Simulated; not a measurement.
**Residual resistivity of an alloy: Ni(111) with 4 layers of random Ni-Zn, 2x2**

Aim: the residual resistivity of a random alloy, from Ni(111) with 4 layers of random Ni-Zn, 2x2 and longer regions.

Method: plane-wave DFT, PBE, PAW files, collinear spin; ballistic transport by layer matching (Landauer), zero bias; PAW set soft_1.

## 1. The structure

The cell holds 40 atoms: 36 Ni and 4 Zn. Its edges and angles: a = 4.984 Å, b = 4.984 Å, c = 20.397 Å, α = 93.5°, β = 86.5°, γ = 120.0°. It derives from Ni. Regions: lead, 24 atoms (24 Ni); scattering region, 16 atoms (4 Zn and 12 Ni). The structure is stacked along c, and the current runs across the ab planes.

## 2. With 4 alloy layers

In 4 layers a share of 0.25 of the sites is given to Zn at random. The layers about the cell's end stay perfect and serve as the lead. Disorder leaves little or no symmetry, which makes such runs dear. Energies from -0.05 to 0.05 eV in steps of 0.05 eV are too few for the program's thermal sum, so it prints no conductance; for a metal the transmission near the Fermi level serves, at a fraction of the cost.

input.yaml reads:

```yaml
crystal:
  lattice:
    - [4.9836885938, 0.0, 0.0]
    - [-2.4918442969, 4.3160009268, 0.0]
    - [1.2459221485, -0.7193334878, 20.3458234862]
  atoms:
    - { symbol: Ni, position: [0.9916666667, 0.0083333333, 0.05], spin: 1.0 }
    - { symbol: Ni, position: [0.9916666667, 0.5083333333, 0.05], spin: 1.0 }
    - { symbol: Ni, position: [0.4916666667, 0.0083333333, 0.05], spin: 1.0 }
    - { symbol: Ni, position: [0.4916666667, 0.5083333333, 0.05], spin: 1.0 }
    - { symbol: Ni, position: [0.1416666667, 0.3583333333, 0.15], spin: 1.0 }
    - { symbol: Ni, position: [0.1416666667, 0.8583333333, 0.15], spin: 1.0 }
    - { symbol: Ni, position: [0.6416666667, 0.3583333333, 0.15], spin: 1.0 }
    - { symbol: Ni, position: [0.6416666667, 0.8583333333, 0.15], spin: 1.0 }
    - { symbol: Ni, position: [0.2916666667, 0.2083333333, 0.25], spin: 1.0 }
    - { symbol: Ni, position: [0.2916666667, 0.7083333333, 0.25], spin: 1.0 }
    - { symbol: Ni, position: [0.7916666667, 0.2083333333, 0.25], spin: 1.0 }
    - { symbol: Ni, position: [0.7916666667, 0.7083333333, 0.25], spin: 1.0 }
    - { symbol: Zn, position: [0.9416666667, 0.0583333333, 0.35] }
    - { symbol: Ni, position: [0.9416666667, 0.5583333333, 0.35], spin: 1.0 }
    - { symbol: Ni, position: [0.4416666667, 0.0583333333, 0.35], spin: 1.0 }
    - { symbol: Ni, position: [0.4416666667, 0.5583333333, 0.35], spin: 1.0 }
    - { symbol: Ni, position: [0.0916666667, 0.4083333333, 0.45], spin: 1.0 }
    - { symbol: Ni, position: [0.0916666667, 0.9083333333, 0.45], spin: 1.0 }
    - { symbol: Zn, position: [0.5916666667, 0.4083333333, 0.45] }
    - { symbol: Ni, position: [0.5916666667, 0.9083333333, 0.45], spin: 1.0 }
    - { symbol: Ni, position: [0.2416666667, 0.2583333333, 0.55], spin: 1.0 }
    - { symbol: Ni, position: [0.2416666667, 0.7583333333, 0.55], spin: 1.0 }
    - { symbol: Ni, position: [0.7416666667, 0.2583333333, 0.55], spin: 1.0 }
    - { symbol: Ni, position: [0.7416666667, 0.7583333333, 0.55], spin: 1.0 }
    - { symbol: Zn, position: [0.8916666667, 0.1083333333, 0.65] }
    - { symbol: Ni, position: [0.8916666667, 0.6083333333, 0.65], spin: 1.0 }
    - { symbol: Ni, position: [0.3916666667, 0.1083333333, 0.65], spin: 1.0 }
    - { symbol: Zn, position: [0.3916666667, 0.6083333333, 0.65] }
    - { symbol: Ni, position: [0.0416666667, 0.4583333333, 0.75], spin: 1.0 }
    - { symbol: Ni, position: [0.0416666667, 0.9583333333, 0.75], spin: 1.0 }
    - { symbol: Ni, position: [0.5416666667, 0.4583333333, 0.75], spin: 1.0 }
    - { symbol: Ni, position: [0.5416666667, 0.9583333333, 0.75], spin: 1.0 }
    - { symbol: Ni, position: [0.1916666667, 0.3083333333, 0.85], spin: 1.0 }
    - { symbol: Ni, position: [0.1916666667, 0.8083333333, 0.85], spin: 1.0 }
    - { symbol: Ni, position: [0.6916666667, 0.3083333333, 0.85], spin: 1.0 }
    - { symbol: Ni, position: [0.6916666667, 0.8083333333, 0.85], spin: 1.0 }
    - { symbol: Ni, position: [0.8416666667, 0.1583333333, 0.95], spin: 1.0 }
    - { symbol: Ni, position: [0.8416666667, 0.6583333333, 0.95], spin: 1.0 }
    - { symbol: Ni, position: [0.3416666667, 0.1583333333, 0.95], spin: 1.0 }
    - { symbol: Ni, position: [0.3416666667, 0.6583333333, 0.95], spin: 1.0 }
magnetization:
  spin_polarized: true
kpoints:
  mp_grid: { grid: [5, 5, 1] }
hamiltonian:
  xc: pbe
  pseudopotentials: { kind: paw, paw: { folder: soft_1 } }
scf:
  occupations: { method: fermi_dirac, width: 0.1 }
output:
  transmission:
    leads: [[0, 4]]
    kmesh: [10, 10]
    e_range: [-0.05, 0.05]
    de: 0.05
  write_potential: true
  write_density: true
  volumetric_format: npy
```

Run with:

```
$ dft run input.yaml --threads 4 --pin off --max-ram 15360MiB --backend cpu --events-out ev --progress --plain --runs-dir out
```

Numbers of over 12 decimals in the logs are rounded to 6 here.

The program printed:

```text
Engine: dft, x86_64-unknown-linux-gnu
Pseudopotentials: kind: paw
Pseudopotential: Ni, paw, valence charge 18, recommended cutoff 420 eV (normal), soft_1/Ni.paw
Pseudopotential: Zn, paw, valence charge 12, recommended cutoff 420 eV (normal), soft_1/Zn.paw
Functional definition: PBE
  parameter kappa = 0.804
  parameter beta = 0.066725
  exchange = pbe_x(kappa = kappa, mu = beta*pi^2/3)
  correlation = pbe_c(beta = beta)
Crystal: 40 atoms, lattice volume = 437.631 Å³
Basis set: ecut = 420 eV, 8543 PW (Γ)
Bands: 440, of which v1, the nominal top of the filled ones, is band 348 counted from 1 (347 counted from 0)
Symmetry: 2 space group operations
Space group: Cm (ITA 8), of the structure as read, at distance tolerance 7.6e-5 Å
Magnetic group: BNS 8.32 (UNI 39), of the structure as read, at distance tolerance 7.6e-5 Å
k-points: 9 of 25 (time reversal used)
Non-local potential: Ni, projectors of the file, l = 0: 3, l = 1: 2, l = 2: 3, l = 3: 1
Non-local potential: Zn, projectors of the file, l = 0: 2, l = 1: 2, l = 2: 3, l = 3: 1
PAW form: soft (Blöchl's): semilocal exchange-correlation on the pseudo side does not see the compensation charge
PAW one-centre angular grid: Ni, 590 points (default); XC on 64 Gauss nodes
PAW one-centre angular grid: Zn, 590 points (default); XC on 64 Gauss nodes
Initial density: superposition of atomic densities (chi_scale 0.1, normalization cell)
Starting moments: Σ|m| = 36 μB on 36 of 40 sites
Initial wavefunctions: pseudopotential atomic-orbital guess
Functional: x = pbe(κ = 0.804, μ = 0.219515), c = pbe(β = 0.066725)
SCF iter   1: F=—  HF=-223480.910427 eV  |F-HF|=—  |Δ(HF+E_count)|=         —  Δρ=6.01e-2 (↑6.01e-2 ↓3.86e-2)  dr2=3.35e1  dr2_m=2.68e0  M=25.357 μB ∫|m|=27.317 μB  β_m=0.30  ethr=3.10e-3  ⟨swp⟩=5.5  Hψ=29771  notcnv=0  defer=50
Mixer restart at iter 1: flushing history
preconditioner: auto → Kerker (q_TF=auto, 2.948 Å⁻¹)  [metal: Δε(μ)=0.004 eV  Ē_g=9.036 eV  σ=0.100 eV  W_gap=0.01  n_scr=194 (ndim 8)  ℏωp=35.9 eV  f_vac=0.000  D(μ)=58.26/eV (n_scr^D=862)]
spin=Collinear: Kerker preconditioning applied to the charge; magnetization (m = ρ↑ − ρ↓) channel mixes plain (no charge-response kernel on spin).
SCF iter   2: F=—  HF=-223483.068840 eV  |F-HF|=—  |Δ(HF+E_count)|=    2.16e0  Δρ=2.90e-2 (↑2.46e-2 ↓2.90e-2)  dr2=1.71e1  dr2_m=2.18e0  M=23.676 μB ∫|m|=25.855 μB  β_m=0.37  ethr=3.10e-3  ⟨swp⟩=2.0  Hψ=13203  notcnv=0  defer=1011
SCF iter   3: F=—  HF=-223495.342391 eV  |F-HF|=—  |Δ(HF+E_count)|=    1.23e1  Δρ=2.83e-2 (↑1.47e-2 ↓2.83e-2)  dr2=1.40e1  dr2_m=1.46e0  M=22.431 μB ∫|m|=24.785 μB  β_m=0.42  ethr=2.45e-3  ⟨swp⟩=2.0  Hψ=8392  notcnv=0  defer=1013
SCF iter   4: F=—  HF=-223506.843805 eV  |F-HF|=—  |Δ(HF+E_count)|=    1.15e1  Δρ=2.13e-2 (↑8.31e-3 ↓2.13e-2)  dr2=1.03e1  dr2_m=4.70e-1  M=20.514 μB ∫|m|=23.076 μB  β_m=0.64  ethr=2.00e-3  ⟨swp⟩=2.2  Hψ=9323  notcnv=0  defer=1044
SCF iter   5: F=—  HF=-223508.369010 eV  |F-HF|=—  |Δ(HF+E_count)|=    1.53e0  Δρ=1.95e-2 (↑7.22e-3 ↓1.95e-2)  dr2=3.00e0  dr2_m=2.25e-1  M=19.018 μB ∫|m|=21.738 μB  β_m=0.52  ethr=1.48e-3  ⟨swp⟩=2.9  Hψ=11720  notcnv=0  defer=1067
SCF iter   6: F=—  HF=-223508.501891 eV  |F-HF|=—  |Δ(HF+E_count)|=   1.33e-1  Δρ=6.78e-3 (↑5.23e-3 ↓6.78e-3)  dr2=3.93e-1  dr2_m=1.73e-2  M=19.201 μB ∫|m|=21.891 μB  β_m=0.76  ethr=4.32e-4  ⟨swp⟩=2.6  Hψ=13592  notcnv=0  defer=1073
SCF iter   7: F=—  HF=-223508.776853 eV  |F-HF|=—  |Δ(HF+E_count)|=   2.75e-1  Δρ=5.78e-3 (↑3.71e-3 ↓5.78e-3)  dr2=2.67e-1  dr2_m=1.22e-2  M=19.531 μB ∫|m|=22.233 μB  β_m=0.58  ethr=5.64e-5  ⟨swp⟩=2.1  Hψ=14639  notcnv=0  defer=1073
SCF iter   8: F=—  HF=-223508.718823 eV  |F-HF|=—  |Δ(HF+E_count)|=   5.80e-2  Δρ=2.40e-3 (↑8.88e-4 ↓2.40e-3)  dr2=5.59e-2  dr2_m=5.13e-3  M=19.578 μB ∫|m|=22.286 μB  β_m=0.69  ethr=3.84e-5  ⟨swp⟩=2.0  Hψ=13319  notcnv=0  defer=1073
SCF iter   9: F=—  HF=-223508.717089 eV  |F-HF|=—  |Δ(HF+E_count)|=   1.73e-3  Δρ=1.30e-3 (↑5.60e-4 ↓1.30e-3)  dr2=2.81e-2  dr2_m=1.14e-3  M=19.578 μB ∫|m|=22.285 μB  β_m=0.66  ethr=8.03e-6  ⟨swp⟩=1.3  Hψ=7935  notcnv=0  defer=1073
[...]
SCF iter  14: F=—  HF=-223508.715593 eV  |F-HF|=—  |Δ(HF+E_count)|=   9.47e-6  Δρ=1.21e-4 (↑8.17e-5 ↓1.21e-4)  dr2=1.30e-4  dr2_m=5.83e-6  M=19.581 μB ∫|m|=22.290 μB  β_m=0.50  ethr=1.10e-7  ⟨swp⟩=1.9  Hψ=9211  notcnv=0  defer=1073
SCF iter  15: F=—  HF=-223508.715581 eV  |F-HF|=—  |Δ(HF+E_count)|=   1.21e-5  Δρ=6.03e-5 (↑3.31e-5 ↓6.03e-5)  dr2=2.82e-5  dr2_m=1.68e-6  M=19.582 μB ∫|m|=22.291 μB  β_m=0.42  ethr=1.87e-8  ⟨swp⟩=2.0  Hψ=10813  notcnv=0  defer=1073
SCF iter  16: F=—  HF=-223508.715577 eV  |F-HF|=—  |Δ(HF+E_count)|=   4.10e-6  Δρ=1.34e-5 (↑6.65e-6 ↓1.34e-5)  dr2=2.59e-6  dr2_m=1.98e-7  M=19.582 μB ∫|m|=22.291 μB  β_m=0.63  ethr=4.05e-9  ⟨swp⟩=2.3  Hψ=11231  notcnv=0  defer=1073
SCF iter  17: F=—  HF=-223508.715577 eV  |F-HF|=—  |Δ(HF+E_count)|=   2.20e-7  Δρ=9.59e-6 (↑5.12e-6 ↓9.59e-6)  dr2=8.22e-7  dr2_m=3.88e-8  M=19.583 μB ∫|m|=22.292 μB  β_m=0.58  ethr=3.71e-10  ⟨swp⟩=2.7  Hψ=13742  notcnv=0  defer=1073
SCF iter  18: F=—  HF=-223508.715577 eV  |F-HF|=—  |Δ(HF+E_count)|=   6.22e-8  Δρ=7.52e-6 (↑3.72e-6 ↓7.52e-6)  dr2=5.17e-7  dr2_m=2.65e-8  M=19.583 μB ∫|m|=22.292 μB  β_m=0.49  ethr=1.18e-10  ⟨swp⟩=2.0  Hψ=14090  notcnv=0  defer=1073
SCF iter  19: F=—  HF=-223508.715577 eV  |F-HF|=—  |Δ(HF+E_count)|=   3.75e-8  Δρ=4.75e-6 (↑1.49e-6 ↓4.75e-6)  dr2=4.46e-7  dr2_m=1.60e-8  M=19.583 μB ∫|m|=22.292 μB  β_m=0.46  ethr=7.43e-11  ⟨swp⟩=2.3  Hψ=12504  notcnv=0  defer=1073
SCF iter  20: F=—  HF=-223508.715577 eV  |F-HF|=—  |Δ(HF+E_count)|=   8.47e-9  Δρ=1.22e-6 (↑7.33e-7 ↓1.22e-6)  dr2=2.47e-8  dr2_m=6.81e-10  M=19.583 μB ∫|m|=22.292 μB  β_m=0.61  ethr=6.41e-11  ⟨swp⟩=1.0  Hψ=7920  notcnv=0  defer=1073
SCF iter  21: F=—  HF=-223508.715577 eV  |F-HF|=—  |Δ(HF+E_count)|=   7.83e-9  Δρ=4.03e-6 (↑1.35e-6 ↓4.03e-6)  dr2=4.26e-7  dr2_m=7.95e-9  M=19.583 μB ∫|m|=22.292 μB  β_m=0.61  ethr=3.54e-12  ⟨swp⟩=2.0  Hψ=11811  notcnv=0  defer=1073
SCF iter  22: F=—  HF=-223508.715577 eV  |F-HF|=—  |Δ(HF+E_count)|=   1.83e-9  Δρ=2.89e-6 (↑9.83e-7 ↓2.89e-6)  dr2=1.42e-7  dr2_m=4.07e-9  M=19.583 μB ∫|m|=22.292 μB  β_m=0.54  ethr=3.54e-12  ⟨swp⟩=2.0  Hψ=10936  notcnv=0  defer=1073
SCF iter  23: F=-223508.715577 eV  HF=-223508.715577 eV  |F-HF|=6.12e-8  |Δ(HF+E_count)|=   1.75e-9  Δρ=1.46e-6 (↑3.82e-7 ↓1.46e-6)  dr2=6.20e-8  dr2_m=1.28e-9  M=19.583 μB ∫|m|=22.292 μB  ethr=3.54e-12  ⟨swp⟩=9.4  Hψ=32179  notcnv=0
SCF 1 converged in 23 iterations: F = -223508.715577 eV  dr2 = 6.20e-8
  greatest PAW one-centre occupation: 1.001 electrons in one spin orbital (limit 2), on the Ni atom at site 26 (counted from 0), in its partial waves of l = 1
transmission: 177 of 1736 steps passed
transmission: 354 of 1736 steps passed
[...]
transmission: 1736 of 1736 steps passed
SCF converged after 23 iterations
Magnetization: 19.5828 μB (357.7914 up, 338.2086 down)
Absolute magnetization: 22.3187 μB (∫|ρ↑−ρ↓|, with the PAW one-centre terms)
Spin contamination: 0.2712 ħ² per cell (⟨S²⟩ above its minimum at these occupations)
Per-site moments (μB) at R_I (Å): [(0.687369, 1.027886), (0.717491, 1.027886), (0.717491, 1.027886), (0.709728, 1.027886), (0.702088, 1.027886), (0.697182, 1.027886), (0.691529, 1.027886), (0.702088, 1.027886), (0.610118, 1.027886), (0.646516, 1.027886), (0.608515, 1.027886), (0.610118, 1.027886), (-0.020553, 1.027886), (0.457066, 1.027886), (0.457066, 1.027886), (0.445373, 1.027886), (0.413044, 1.027886), (0.423997, [...]
Free energy (F): -223508.715577 eV
Harris-Foulkes:  -223508.715577 eV  (|F-HF|=6.12e-8)
Internal energy: -223506.905062 eV  (E = F + TS)
E sigma→0 (E₀):  -223507.810320 eV
Entropy (-TS):   -1.810515 eV (-45.263 meV/atom)
Fermi energy:    17.567509 eV
--- Per-component energies (eV) ---
  E_band       = -10051.804981
  E_kinetic    = 12829.304081
  E_local      = -108709.243661  (includes V_loc(G=0)·N_el)
  E_nonlocal   = -964.491744
  E_hartree    = 57735.395971
  E_xc         = -4385.645102
  E_vxc        = -5458.542615  (∫ρ·V_xc dr)
  E_paw        = -67219.104355  (= ΣΔE_a)
  E_vpaw       = -23219.672989  (= ΣTr[D̂ρ^β])
  E_aug_tail   = 0.038603  (compensation charges beyond the density's cutoff)
  E_ewald      = -112793.158855
  E_smearing   = -1.810515  (= −TS)
  E_closure    = -0.000000  (closes the sum)
  Σ components = -223508.715577   (vs F -223508.715577, Δ=0.00e0)
--- Band table (eV; the first three rows and the last of 18) ---
  k-point 0 ↑: bands = [... 344 lower, 17.1267, 17.1434, 17.1632, 17.1639, 17.1763, 17.2060, 17.2081, 17.2445, ... 88 higher]
  k-point 1 ↑: bands = [... 344 lower, 17.0291, 17.0523, 17.0665, 17.0824, 17.0978, 17.1381, 17.1956, 17.2198, ... 88 higher]
  k-point 2 ↑: bands = [... 344 lower, 16.9544, 16.9783, 16.9974, 17.0147, 17.0288, 17.0385, 17.0886, 17.1328, ... 88 higher]
  k-point 8 ↓: bands = [... 344 lower, 17.7071, 17.7280, 17.7362, 17.7569, 17.7692, 17.7856, 17.7965, 17.8209, ... 88 higher]
--- Transmission ---
  basis      : 199 plane waves across, 28 finite elements along
  points     : 31, standing for a mesh of 10 x 10
  energies   : 3 from -0.050000 to 0.050000 eV about the Fermi level, 0.050000 eV apart; the leads are filled to 0.000000 eV, and channels, transmission and decay are at 0.000000 eV
  crystal 0  : Ni4, at the sites [0, 4], period 2.0346 Å, over 12.21 Å; its Hamiltonian steps by up to 29.0 meV: too much for a lead, lay more layers or, if its atoms are ordered, name the step of that order
    offset         : up to 0.0000 Å between an atom of the period and one for which it stands
    channels       : 2.490000e0 up, 7.160000e0 down
    conductance    : none, the energies end too early or step too widely for 300 K: set another output.transmission.e_range or a lower de, or, where they end at an eighth of basis.ecutwfc, a higher one
  junction   : crystal 0 to crystal 0, 0.69 to 19.00 Å
    transmission   : 1.980842e0 up, 2.629976e0 down
    conductance    : none, the energies end too early or step too widely for 300 K: set another output.transmission.e_range or a lower de, or, where they end at an eighth of basis.ecutwfc, a higher one
```

The job ended after 11 min (4 threads of Intel Xeon Platinum 8259CL at 2.50GHz (Skylake/Cascade Lake), shared host; peak memory 5.3 GiB).

Numbers from this step:

```
free energy                  : -223508.7156 eV
energy at zero smearing      : -223507.8103 eV
Fermi energy                 : 17.57 eV
magnetization                : 19.58 μB
absolute magnetization       : 22.32 μB
cell area                    : 21.51 Å²
transmission, spin up        : 1.981
transmission, spin down      : 2.630
open channels, spin up       : 2.49
open channels, spin down     : 7.16
step of the lead's potential : 29 meV
```

Per spin. Transmission, zone mean against energy, zero at the Fermi level:

```
energy (eV)  T up  T down
    -0.0500  1.94    2.44
     0.0000  1.98    2.63
     0.0500  1.95    2.61
```

Per spin. Open channels, zone mean against energy, zero at the Fermi level:

| energy (eV) | lead up | lead down |
| --- | --- | --- |
| -0.0500 | 2.49 | 6.62 |
| 0.0000 | 2.49 | 7.16 |
| 0.0500 | 2.61 | 6.9 |

Transmission over k1 and k2. At 0.0000 eV from the Fermi level, spin up.

Ten even steps from '0' (1.11) to '9' (2.72):
```
0017332877
7118933877
8782849888
2398129932
3334262433
2239921893
8888948287
7778339811
0778233710
0078232870
```
Columns: k1 (b1) from -0.5 to 0.4; rows upwards: k2 (b2) from -0.5 to 0.4.

Open channels over k1 and k2. At 0.0000 eV from the Fermi level, spin up.

Ten even steps from '_' (2.00) to '@' (3.00):
```
______@@______@@@@@@
@@____@@@@____@@@@@@
@@@@@@__@@__@@@@@@@@
____@@@@____@@@@____
__________@@________
______@@@@____@@@@__
@@@@@@@@@@__@@__@@@@
@@@@@@@@____@@@@____
__@@@@@@______@@____
____@@@@______@@@@__
```
Columns: k1 (b1) from -0.5 to 0.4; rows upwards: k2 (b2) from -0.5 to 0.4.

Transmission over k1 and k2. At 0.0000 eV from the Fermi level, spin down.

Values, 10 rows by 10 columns:
```
2.21 2.25 2.36 2.66 2.84 2.82 2.88 2.78 3.17 2.29
2.79 2.36 2.37 2.21 2.49 2.91 2.95 2.77 3.10 3.17
2.93 2.66 2.21 2.84 2.28 2.17 2.56 2.71 2.77 2.78
2.84 2.84 2.49 2.28 2.68 2.47 2.22 2.56 2.95 2.88
2.77 2.82 2.91 2.17 2.47 1.90 2.47 2.17 2.91 2.82
2.84 2.88 2.95 2.56 2.22 2.47 2.68 2.28 2.49 2.84
2.93 2.78 2.77 2.71 2.56 2.17 2.28 2.84 2.21 2.66
2.79 3.17 3.10 2.77 2.95 2.91 2.49 2.21 2.37 2.36
2.21 2.29 3.17 2.78 2.88 2.82 2.84 2.66 2.36 2.25
2.24 2.21 2.79 2.93 2.84 2.77 2.84 2.93 2.79 2.21
```
Columns: k1 (b1) from -0.5 to 0.4; rows upwards: k2 (b2) from -0.5 to 0.4.

Open channels over k1 and k2. At 0.0000 eV from the Fermi level, spin down.

Ten even steps from '0' (6.0) to '9' (10.0):
```
0025200090
7200002799
7502520570
0205555020
0002555200
0020555502
7075025205
7997200002
0090002520
0077000770
```
Columns: k1 (b1) from -0.5 to 0.4; rows upwards: k2 (b2) from -0.5 to 0.4.

Nearest the Fermi level spin up passes 1.98 of 2.49 channels of the lower lead and spin down 2.63 of 7.16.

(Continued in part 2 of 2.)

[Logs are printed without paths, hosts, clocks, repeated set-up lines and the standing remarks that a program may print on its own settings, such as how far it seeks lower states.]

[Hosts, paths, dates, database ids (printed as entryN), source tags and the programs' standing remarks are cut or masked in the printed files.]
